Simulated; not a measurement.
## Simulated STM of V(100)-(3x1) missing row

Wanted: filled- and empty-state images of V(100)-(3x1) missing row.

Program: an electronic-structure code. Level of theory: plane-wave DFT, PBEsol, built-in PAW, in the first sound run; inputs show where later runs differ. Results are calculated unless marked as measured.

### Step 1. Starting point

The cell holds 14 atoms: 14 V. Its edges and angles: a = 9.060 Å, b = 3.020 Å, c = 23.040 Å, α = 90.0°, β = 90.0°, γ = 90.0°. Vacuum lies along c.

### Step 2. Relaxation

The structure is relaxed first, because levels and dipoles at a surface follow the positions of the outer atoms.

The input, input.yaml:

```yaml
crystal:
  lattice:
    - [9.06, 0.0, 0.0]
    - [0.0, 3.02, 0.0]
    - [0.0, 0.0, 23.04]
  atoms:
    - { symbol: V, position: [0.0, 0.0, 0.3689236111] }
    - { symbol: V, position: [0.33333333, 0.0, 0.3689236111] }
    - { symbol: V, position: [0.66666667, 0.0, 0.3689236111] }
    - { symbol: V, position: [0.16666667, 0.5, 0.4344618056] }
    - { symbol: V, position: [0.5, 0.5, 0.4344618056] }
    - { symbol: V, position: [0.83333333, 0.5, 0.4344618056] }
    - { symbol: V, position: [0.0, 0.0, 0.5] }
    - { symbol: V, position: [0.33333333, 0.0, 0.5] }
    - { symbol: V, position: [0.66666667, 0.0, 0.5] }
    - { symbol: V, position: [0.16666667, 0.5, 0.5655381944] }
    - { symbol: V, position: [0.5, 0.5, 0.5655381944] }
    - { symbol: V, position: [0.83333333, 0.5, 0.5655381944] }
    - { symbol: V, position: [0.0, 0.0, 0.6310763889] }
    - { symbol: V, position: [0.33333333, 0.0, 0.6310763889] }
kpoints:
  mp_grid: { grid: [3, 9, 1] }
hamiltonian:
  xc: pbesol
scf:
  occupations: { method: fermi_dirac, width: 0.1 }
  convergence: { dr2_threshold: 1.0e-08 }
efield:
  axis: 3
  dipole_correction: true
  ramp_position: 0.97
  ramp_width: 0.06
relax:
  f_tol: 0.015
  max_steps: 90
  constraints: [{ sites: [0, 1, 2, 3, 4, 5] }]
output:
  write_potential: true
  write_density: true
  volumetric_format: npy
```

The run is started by

```
$ dft run input.yaml --threads 4 --pin off --max-ram 6144MiB --backend cpu --events-out ev --progress --plain --runs-dir out
```

Numbers of over 12 decimals in the logs are rounded to 6 here.

The log of the run:

```text
Engine: dft, x86_64-unknown-linux-gnu
Pseudopotentials: kind: paw
Pseudopotential: V, paw, valence charge 13, recommended cutoff 420 eV (normal), V.paw
Functional definition: PBEsol
  exchange = pbesol_x
  correlation = pbesol_c
Crystal: 14 atoms, lattice volume = 630.402 Å³
Basis set: ecut = 420 eV, 12213 PW (Γ), exchange–correlation on 128×48×320 points (8 copies of the dense FFT grid, shifted against one another)
Bands: 110, of which v1, the nominal top of the filled ones, is band 91 counted from 1 (90 counted from 0)
Symmetry: 4 space group operations
Space group: Pmm2 (ITA 25), of the structure as read, at distance tolerance 8.6e-5 Å
k-points: 10 of 27
Non-local potential: V, projectors of the file, l = 0: 3, l = 1: 2, l = 2: 3, l = 3: 1
PAW form: soft (Blöchl's): semilocal exchange-correlation on the pseudo side does not see the compensation charge
PAW frozen core: V, regenerated for the run's functional, and the local potential with it (the file was generated under x = pbe(κ = 0.804, μ = 0.219515), c = pbe(β = 0.066725))
PAW one-centre angular grid: V, 590 points (default); XC on 64 Gauss nodes
Initial density: superposition of atomic densities (neutral atoms: chi_scale 0, normalization atom), corrected by the library's trained network
Initial wavefunctions: pseudopotential atomic-orbital guess
Functional: x = pbesol(κ = 0.804, μ = 0.123457), c = pbesol(β = 0.046)
SCF iter   1: F=—  HF=-40383.207077 eV  |F-HF|=—  |Δ(HF+E_count)|=         —  Δρ=1.63e-2  dr2=1.09e1  ethr=1.77e-3  p=0.046 e·Å  D=1.31e-2 V/Å  ΔV_dip=-0.30 eV  dr2_dipole=3.60e0  V_vac-E_F(+/−)=3.65/3.96 eV  ⟨swp⟩=10.7  Hψ=4979  notcnv=0
efield: sawtooth ramp at fractional position 0.9700 (set: `efield.ramp_position`, or a place that a band, a saddle search or an elastic batch's reference lends), width 0.0600; the density the first Hamiltonian is built on has a dipole p = 0.046 e·Å; the dipole correction subtracts the counter field D = 1.31e-2 V/Å, which shifts the + side's vacuum level by -0.30 eV against the − side's; the planar-averaged density in the ramp window peaks in size at 3.8e-5 e/Å³
preconditioner: auto → LDOS  [metal: Δε(μ)=0.035 eV  Ē_g=2.427 eV  σ=0.100 eV  W_gap=0.09  n_scr=104 (ndim 8)  ℏωp=12.4 eV  f_vac=0.596  D(μ)=22.11/eV (n_scr^D=174)  β→1.0]
SCF iter   2: F=—  HF=-40383.116596 eV  |F-HF|=—  |Δ(HF+E_count)|=   9.05e-2  Δρ=9.64e-3  dr2=1.11e0  ethr=1.77e-3  p=0.026 e·Å  D=7.55e-3 V/Å  ΔV_dip=-0.17 eV  dr2_dipole=1.93e-1  V_vac-E_F(+/−)=3.69/3.86 eV  ⟨swp⟩=2.7  Hψ=1802  notcnv=0
SCF iter   3: F=—  HF=-40383.027526 eV  |F-HF|=—  |Δ(HF+E_count)|=   8.91e-2  Δρ=2.82e-3  dr2=7.71e-2  ethr=6.09e-4  p=0.033 e·Å  D=9.57e-3 V/Å  ΔV_dip=-0.22 eV  dr2_dipole=5.94e-3  V_vac-E_F(+/−)=3.64/3.87 eV  ⟨swp⟩=2.5  Hψ=1642  notcnv=0
SCF iter   4: F=—  HF=-40383.019279 eV  |F-HF|=—  |Δ(HF+E_count)|=   8.25e-3  Δρ=4.77e-4  dr2=2.83e-3  ethr=4.23e-5  p=0.037 e·Å  D=1.07e-2 V/Å  ΔV_dip=-0.25 eV  dr2_dipole=6.98e-5  V_vac-E_F(+/−)=3.64/3.88 eV  ⟨swp⟩=3.2  Hψ=1883  notcnv=0
SCF iter   5: F=—  HF=-40383.019750 eV  |F-HF|=—  |Δ(HF+E_count)|=   4.72e-4  Δρ=1.93e-4  dr2=6.98e-4  ethr=1.55e-6  p=0.040 e·Å  D=1.16e-2 V/Å  ΔV_dip=-0.27 eV  dr2_dipole=2.01e-4  V_vac-E_F(+/−)=3.62/3.89 eV  ⟨swp⟩=3.4  Hψ=2112  notcnv=0
SCF iter   6: F=—  HF=-40383.019950 eV  |F-HF|=—  |Δ(HF+E_count)|=   2.00e-4  Δρ=1.09e-4  dr2=1.40e-4  ethr=3.84e-7  p=0.043 e·Å  D=1.25e-2 V/Å  ΔV_dip=-0.29 eV  dr2_dipole=1.35e-5  V_vac-E_F(+/−)=3.62/3.90 eV  ⟨swp⟩=2.0  Hψ=1380  notcnv=0
SCF iter   7: F=—  HF=-40383.019977 eV  |F-HF|=—  |Δ(HF+E_count)|=   2.64e-5  Δρ=4.50e-5  dr2=2.86e-5  ethr=7.69e-8  p=0.045 e·Å  D=1.30e-2 V/Å  ΔV_dip=-0.30 eV  dr2_dipole=2.40e-7  V_vac-E_F(+/−)=3.61/3.91 eV  ⟨swp⟩=2.3  Hψ=1429  notcnv=0
SCF iter   8: F=—  HF=-40383.019998 eV  |F-HF|=—  |Δ(HF+E_count)|=   2.11e-5  Δρ=1.59e-5  dr2=2.63e-6  ethr=1.57e-8  p=0.047 e·Å  D=1.34e-2 V/Å  ΔV_dip=-0.31 eV  dr2_dipole=1.65e-8  V_vac-E_F(+/−)=3.61/3.92 eV  ⟨swp⟩=2.5  Hψ=1595  notcnv=0
SCF iter   9: F=—  HF=-40383.020249 eV  |F-HF|=—  |Δ(HF+E_count)|=   2.51e-4  Δρ=6.01e-6  dr2=3.40e-7  ethr=1.45e-9  p=0.047 e·Å  D=1.35e-2 V/Å  ΔV_dip=-0.31 eV  dr2_dipole=5.15e-10  V_vac-E_F(+/−)=3.61/3.92 eV  ⟨swp⟩=2.4  Hψ=1577  notcnv=0
SCF iter  10: F=—  HF=-40383.020249 eV  |F-HF|=—  |Δ(HF+E_count)|=   3.68e-7  Δρ=2.60e-6  dr2=6.33e-8  ethr=1.87e-10  p=0.047 e·Å  D=1.35e-2 V/Å  ΔV_dip=-0.31 eV  dr2_dipole=5.51e-10  V_vac-E_F(+/−)=3.61/3.92 eV  ⟨swp⟩=2.5  Hψ=1611  notcnv=0
SCF iter  11: F=-40383.020249 eV  HF=-40383.020249 eV  |F-HF|=3.25e-8  |Δ(HF+E_count)|=   6.73e-8  Δρ=8.71e-7  dr2=7.10e-9  ethr=5.49e-12  p=0.047 e·Å  D=1.35e-2 V/Å  ΔV_dip=-0.31 eV  dr2_dipole=1.45e-10  V_vac-E_F(+/−)=3.61/3.92 eV  ⟨swp⟩=9.3  Hψ=7655  notcnv=0
SCF 1 converged in 11 iterations: F = -40383.020249 eV  dr2 = 7.10e-9
  greatest PAW one-centre occupation: 1.000 electrons in one spin orbital (limit 2), on the V atom at site 3 (counted from 0), in its partial waves of l = 0
relax step   1: F+E_penalty+E_count = -40383.02024914 eV  Δ(F+E_penalty+E_count) = +0.000e0 eV  max|allowed force component| = 1.775e0 eV/Å  Δτ_max = 0.0000 Å  (11 SCF iters, accepted)
Initial density: handed on by an earlier stage of this run
Initial wavefunctions: those handed on with the density
SCF iter   1: F=—  HF=-40383.855141 eV  |F-HF|=—  |Δ(HF+E_count)|=         —  Δρ=1.74e-2  dr2=5.68e0  ethr=3.10e-3  p=0.047 e·Å  D=1.35e-2 V/Å  ΔV_dip=-0.31 eV  dr2_dipole=8.18e-3  V_vac-E_F(+/−)=3.65/3.96 eV  ⟨swp⟩=4.0  Hψ=2471  notcnv=0
efield: sawtooth ramp at fractional position 0.9700 (set: `efield.ramp_position`, or a place that a band, a saddle search or an elastic batch's reference lends), width 0.0600; the density the first Hamiltonian is built on has a dipole p = 0.047 e·Å; the dipole correction subtracts the counter field D = 1.35e-2 V/Å, which shifts the + side's vacuum level by -0.31 eV against the − side's; the planar-averaged density in the ramp window peaks in size at 4.3e-6 e/Å³
preconditioner: auto → LDOS  [metal: Δε(μ)=0.007 eV  Ē_g=2.516 eV  σ=0.100 eV  W_gap=0.02  n_scr=104 (ndim 8)  ℏωp=12.4 eV  f_vac=0.605  D(μ)=22.19/eV (n_scr^D=174)  β→1.0]
SCF iter   2: F=—  HF=-40383.720051 eV  |F-HF|=—  |Δ(HF+E_count)|=   1.35e-1  Δρ=1.42e-2  dr2=2.97e0  ethr=3.10e-3  p=0.084 e·Å  D=2.40e-2 V/Å  ΔV_dip=-0.55 eV  dr2_dipole=1.36e-1  V_vac-E_F(+/−)=3.37/3.93 eV  ⟨swp⟩=2.6  Hψ=1727  notcnv=0
[...]
relax step   4: F+E_penalty+E_count = -40383.80550047 eV  Δ(F+E_penalty+E_count) = -1.489e-2 eV  max|allowed force component| = 8.941e-2 eV/Å  Δτ_max = 0.0508 Å  (10 SCF iters, accepted)
[...]
relax step   5: F+E_penalty+E_count = -40383.81004497 eV  Δ(F+E_penalty+E_count) = -4.545e-3 eV  max|allowed force component| = 2.205e-2 eV/Å  Δτ_max = 0.0269 Å  (10 SCF iters, accepted)
SCF iter   1: F=—  HF=-40383.810331 eV  |F-HF|=—  |Δ(HF+E_count)|=         —  Δρ=6.15e-4  dr2=1.19e-2  ethr=3.59e-5  p=0.025 e·Å  D=7.20e-3 V/Å  ΔV_dip=-0.17 eV  dr2_dipole=1.88e-3  V_vac-E_F(+/−)=3.75/3.91 eV  ⟨swp⟩=1.6  Hψ=1424  notcnv=0
efield: sawtooth ramp at fractional position 0.9700 (set: `efield.ramp_position`, or a place that a band, a saddle search or an elastic batch's reference lends), width 0.0600; the density the first Hamiltonian is built on has a dipole p = 0.025 e·Å; the dipole correction subtracts the counter field D = 7.20e-3 V/Å, which shifts the + side's vacuum level by -0.17 eV against the − side's; the planar-averaged density in the ramp window peaks in size at 3.8e-6 e/Å³
preconditioner: auto → LDOS  [metal: Δε(μ)=0.035 eV  Ē_g=2.552 eV  σ=0.100 eV  W_gap=0.09  n_scr=104 (ndim 8)  ℏωp=12.4 eV  f_vac=0.612  D(μ)=21.26/eV (n_scr^D=154)  β→1.0]
SCF iter   2: F=—  HF=-40383.809976 eV  |F-HF|=—  |Δ(HF+E_count)|=   3.55e-4  Δρ=2.19e-4  dr2=6.44e-4  ethr=6.51e-6  p=0.025 e·Å  D=7.18e-3 V/Å  ΔV_dip=-0.17 eV  dr2_dipole=2.33e-5  V_vac-E_F(+/−)=3.75/3.91 eV  ⟨swp⟩=1.0  Hψ=1270  notcnv=0
SCF iter   3: F=—  HF=-40383.810007 eV  |F-HF|=—  |Δ(HF+E_count)|=   3.12e-5  Δρ=1.08e-4  dr2=1.70e-4  ethr=3.54e-7  p=0.025 e·Å  D=7.18e-3 V/Å  ΔV_dip=-0.17 eV  dr2_dipole=2.74e-6  V_vac-E_F(+/−)=3.75/3.91 eV  ⟨swp⟩=3.0  Hψ=1951  notcnv=0
SCF iter   4: F=—  HF=-40383.809979 eV  |F-HF|=—  |Δ(HF+E_count)|=   2.83e-5  Δρ=3.73e-5  dr2=1.87e-5  ethr=9.34e-8  p=0.025 e·Å  D=7.20e-3 V/Å  ΔV_dip=-0.17 eV  dr2_dipole=4.64e-7  V_vac-E_F(+/−)=3.75/3.91 eV  ⟨swp⟩=2.4  Hψ=1810  notcnv=0
SCF iter   5: F=—  HF=-40383.810016 eV  |F-HF|=—  |Δ(HF+E_count)|=   3.68e-5  Δρ=6.38e-6  dr2=4.01e-7  ethr=1.03e-8  p=0.025 e·Å  D=7.22e-3 V/Å  ΔV_dip=-0.17 eV  dr2_dipole=7.98e-9  V_vac-E_F(+/−)=3.75/3.91 eV  ⟨swp⟩=2.1  Hψ=1433  notcnv=0
SCF iter   6: F=—  HF=-40383.810230 eV  |F-HF|=—  |Δ(HF+E_count)|=   2.14e-4  Δρ=2.17e-6  dr2=6.07e-8  ethr=2.20e-10  p=0.025 e·Å  D=7.24e-3 V/Å  ΔV_dip=-0.17 eV  dr2_dipole=8.80e-9  V_vac-E_F(+/−)=3.74/3.91 eV  ⟨swp⟩=2.7  Hψ=1856  notcnv=0
SCF iter   7: F=—  HF=-40383.810230 eV  |F-HF|=—  |Δ(HF+E_count)|=   1.59e-7  Δρ=1.78e-6  dr2=3.30e-8  ethr=5.49e-12  p=0.025 e·Å  D=7.25e-3 V/Å  ΔV_dip=-0.17 eV  dr2_dipole=3.97e-10  V_vac-E_F(+/−)=3.74/3.91 eV  ⟨swp⟩=10.8  Hψ=7511  notcnv=0
SCF iter   8: F=-40383.810230 eV  HF=-40383.810230 eV  |F-HF|=2.76e-9  |Δ(HF+E_count)|=   2.10e-8  Δρ=5.65e-7  dr2=4.08e-9  ethr=5.49e-12  p=0.025 e·Å  D=7.26e-3 V/Å  ΔV_dip=-0.17 eV  dr2_dipole=5.47e-10  V_vac-E_F(+/−)=3.74/3.91 eV  ⟨swp⟩=8.3  Hψ=7172  notcnv=0
SCF 6 converged in 8 iterations: F = -40383.810230 eV  dr2 = 4.08e-9
relax step   6: F+E_penalty+E_count = -40383.81022972 eV  Δ(F+E_penalty+E_count) = -1.847e-4 eV  max|allowed force component| = 5.396e-3 eV/Å  Δτ_max = 0.0029 Å  (8 SCF iters, accepted)
NSCF: frozen V_eff on 10 k-points
the band table was solved once a step of the walk had ended and its energy, with any forces and stress, was formed, with the checks that follow a solve (4947 applications of the Hamiltonian). They found nothing against the state; the energy, forces and stress were not computed again (output.eigenvalues in the input reference)
WARN: The output density's exchange-correlation potential varies sharply where the density is thin. Do not read a vacuum level from v_tot or v_xc, or from such a field of the output density. On a cell that repeats whose density bears no net charge and no dipole along the vacuum's axis use v_es (v_loc + v_h of the components); under efield.dipole_correction with no amplitude use v_es + v_field, which holds any externa [...]
SCF converged after 8 iterations
Free energy (F): -40383.810230 eV
Harris-Foulkes:  -40383.810230 eV  (|F-HF|=2.76e-9)
Internal energy: -40383.092082 eV  (E = F + TS)
E sigma→0 (E₀):  -40383.451156 eV
Entropy (-TS):   -0.718147 eV (-51.296 meV/atom)
Fermi energy:    2.414190 eV
Dipole field:    D = 0.007275 V/Å  (p = 0.025346 e·Å, saw-weighted, corrected)
Work function:   Φ+ = 3.7442 eV   Φ− = 3.9118 eV
Levels:          The Fermi level and band energies are counted from a zero that moves with the ramp; work functions are not
--- Per-component energies (eV) ---
  E_band       = -4608.902036
  E_kinetic    = 4687.495846
  E_local      = -224213.118417  (includes V_loc(G=0)·N_el)
  E_nonlocal   = -600.916435
  E_hartree    = 110287.427375
  E_xc         = -1797.071357
  E_vxc        = -2287.170564  (∫ρ·V_xc dr)
  E_paw        = -15214.429173  (= ΣΔE_a)
  E_vpaw       = -2770.480855  (= ΣTr[D̂ρ^β])
  E_aug_tail   = 0.003639  (compensation charges beyond the density's cutoff)
  E_efield     = 0.000092  (sawtooth field / dipole correction)
  E_vefield    = 0.438558  (∫n·V_field dr)
  E_ewald      = 86465.420840
  E_core_change = 2.095507  (= ΣΔE_core)
  E_smearing   = -0.718147  (= −TS)
  E_closure    = -0.000000  (closes the sum)
  Σ components = -40383.810230   (vs F -40383.810230, Δ=0.00e0)
--- Forces (eV/Å), atoms counted from 1 ---
  atom   1  V     -0.02178094     0.00000000     1.38491961
  atom   2  V      0.02178094     0.00000000     1.38491961
  atom   3  V      0.00000000     0.00000000     1.43279202
  atom   4  V      0.00000000     0.00000000    -1.85152974
  atom   5  V      0.14493407     0.00000000    -1.17691323
  atom   6  V     -0.14493407     0.00000000    -1.17691323
  atom   7  V      0.00189105     0.00000000     0.00213165
  atom   8  V     -0.00189105     0.00000000     0.00213165
  atom   9  V      0.00000000     0.00000000    -0.00225803
  atom  10  V      0.00000000     0.00000000    -0.00539634
  atom  11  V     -0.00034299     0.00000000     0.00175024
  atom  12  V      0.00034299     0.00000000     0.00175024
  atom  13  V     -0.00276135     0.00000000     0.00131232
  atom  14  V      0.00276135     0.00000000     0.00131232
  max |Σ_I F_I| component: 9.11e-6 eV/Å
--- Band table (eV; the first three rows and the last of 10) ---
  k-point 0: bands = [... 87 lower, 2.3696, 2.4323, 2.4797, 2.5368, 2.6344, 2.6837, 2.7437, 2.7927, ... 15 higher]
  k-point 1: bands = [... 87 lower, 2.3127, 2.3289, 2.4002, 2.4834, 2.5414, 2.5823, 2.6314, 2.7140, ... 15 higher]
  k-point 2: bands = [... 87 lower, 1.8970, 2.1186, 2.1975, 2.3321, 2.3608, 2.5160, 2.6077, 2.6740, ... 15 higher]
  k-point 9: bands = [... 87 lower, 2.1137, 2.2129, 2.2884, 2.3198, 2.4516, 2.6428, 2.6851, 2.8064, ... 15 higher]
--- Relaxed structure (6 steps of the walk, 6 accepted, 0 SCFs on fresh bases) ---
  F+E_penalty+E_count = -40383.81022972 eV   max|allowed force component| = 5.396e-3 eV/Å
  atoms:
    - { symbol: V, position: [1.6666666697544891e-9, 0.0, 0.3689236111] }
    - { symbol: V, position: [0.333333, 0.0, 0.3689236111] }
    - { symbol: V, position: [0.666667, 0.0, 0.3689236111] }
    - { symbol: V, position: [0.166667, 0.500000, 0.434462] }
    - { symbol: V, position: [0.500000, 0.500000, 0.434462] }
    - { symbol: V, position: [0.833333, 0.500000, 0.434462] }
    - { symbol: V, position: [-0.000429837, 0.0, 0.494029] }
    - { symbol: V, position: [0.333763, 0.0, 0.494029] }
    - { symbol: V, position: [0.666667, 0.0, 0.497998] }
    - { symbol: V, position: [0.166667, 0.500000, 0.557427] }
    - { symbol: V, position: [0.495512, 0.500000, 0.560778] }
    - { symbol: V, position: [0.837821, 0.500000, 0.560778] }
    - { symbol: V, position: [0.0039859, 0.0, 0.611815] }
    - { symbol: V, position: [0.329347, 0.0, 0.611815] }
```

It took 86 s on 4 threads of Intel Xeon Platinum 8488C (Sapphire Rapids), shared host; peak memory 1.9 GiB; 5.6 min of CPU time.

This run has no spin polarisation, although V can carry a moment.

Relaxation path:

| step | energy less that of the first step (eV) | largest force component (eV/Å) |
| --- | --- | --- |
| 1 | 0.0000 | 1.7754 |
| 2 | -0.5383 | 0.8895 |
| 3 | -0.7704 | 0.1437 |
| 4 | -0.7853 | 0.0894 |
| 5 | -0.7898 | 0.0221 |
| 6 | -0.7900 | 0.0054 |

Forces are held to the 4 operations that the run works with; a distortion that breaks them can't arise in this run.

The atoms that moved most (Å):

| atom | dx | dy | dz | length |
| --- | --- | --- | --- | --- |
| V13 | 0.036 | 0.000 | -0.444 | 0.445 |
| V14 | -0.036 | 0.000 | -0.444 | 0.445 |
| V10 | 0.000 | 0.000 | -0.187 | 0.187 |
| V8 | 0.004 | 0.000 | -0.138 | 0.138 |
| V7 | -0.004 | 0.000 | -0.138 | 0.138 |
| V12 | 0.041 | 0.000 | -0.110 | 0.117 |
| V11 | -0.041 | 0.000 | -0.110 | 0.117 |
| V9 | 0.000 | 0.000 | -0.046 | 0.046 |

This step gave:

```yaml
energy_at_zero_smearing: -40383.4512 eV
work_function_upper_face: 3.744 eV
work_function_lower_face: 3.912 eV
dipole_along_the_normal: 0.02535 e·Å
step_between_the_vacuum_levels: -0.1676 eV
```

The relaxation took 6 steps and lowered the energy by 0.79 eV; the largest force on the free atoms ends at 0.0054 eV/Å.

The work function of the upper face is 3.74 eV.

[end of part 1 of 3]

[Logs are printed without paths, hosts, clocks, repeated set-up lines and the standing remarks that a program may print on its own settings, such as how far it seeks lower states.]

[Hosts, paths, dates, database ids (printed as entryN), source tags and the programs' standing remarks are cut or masked in the printed files.]
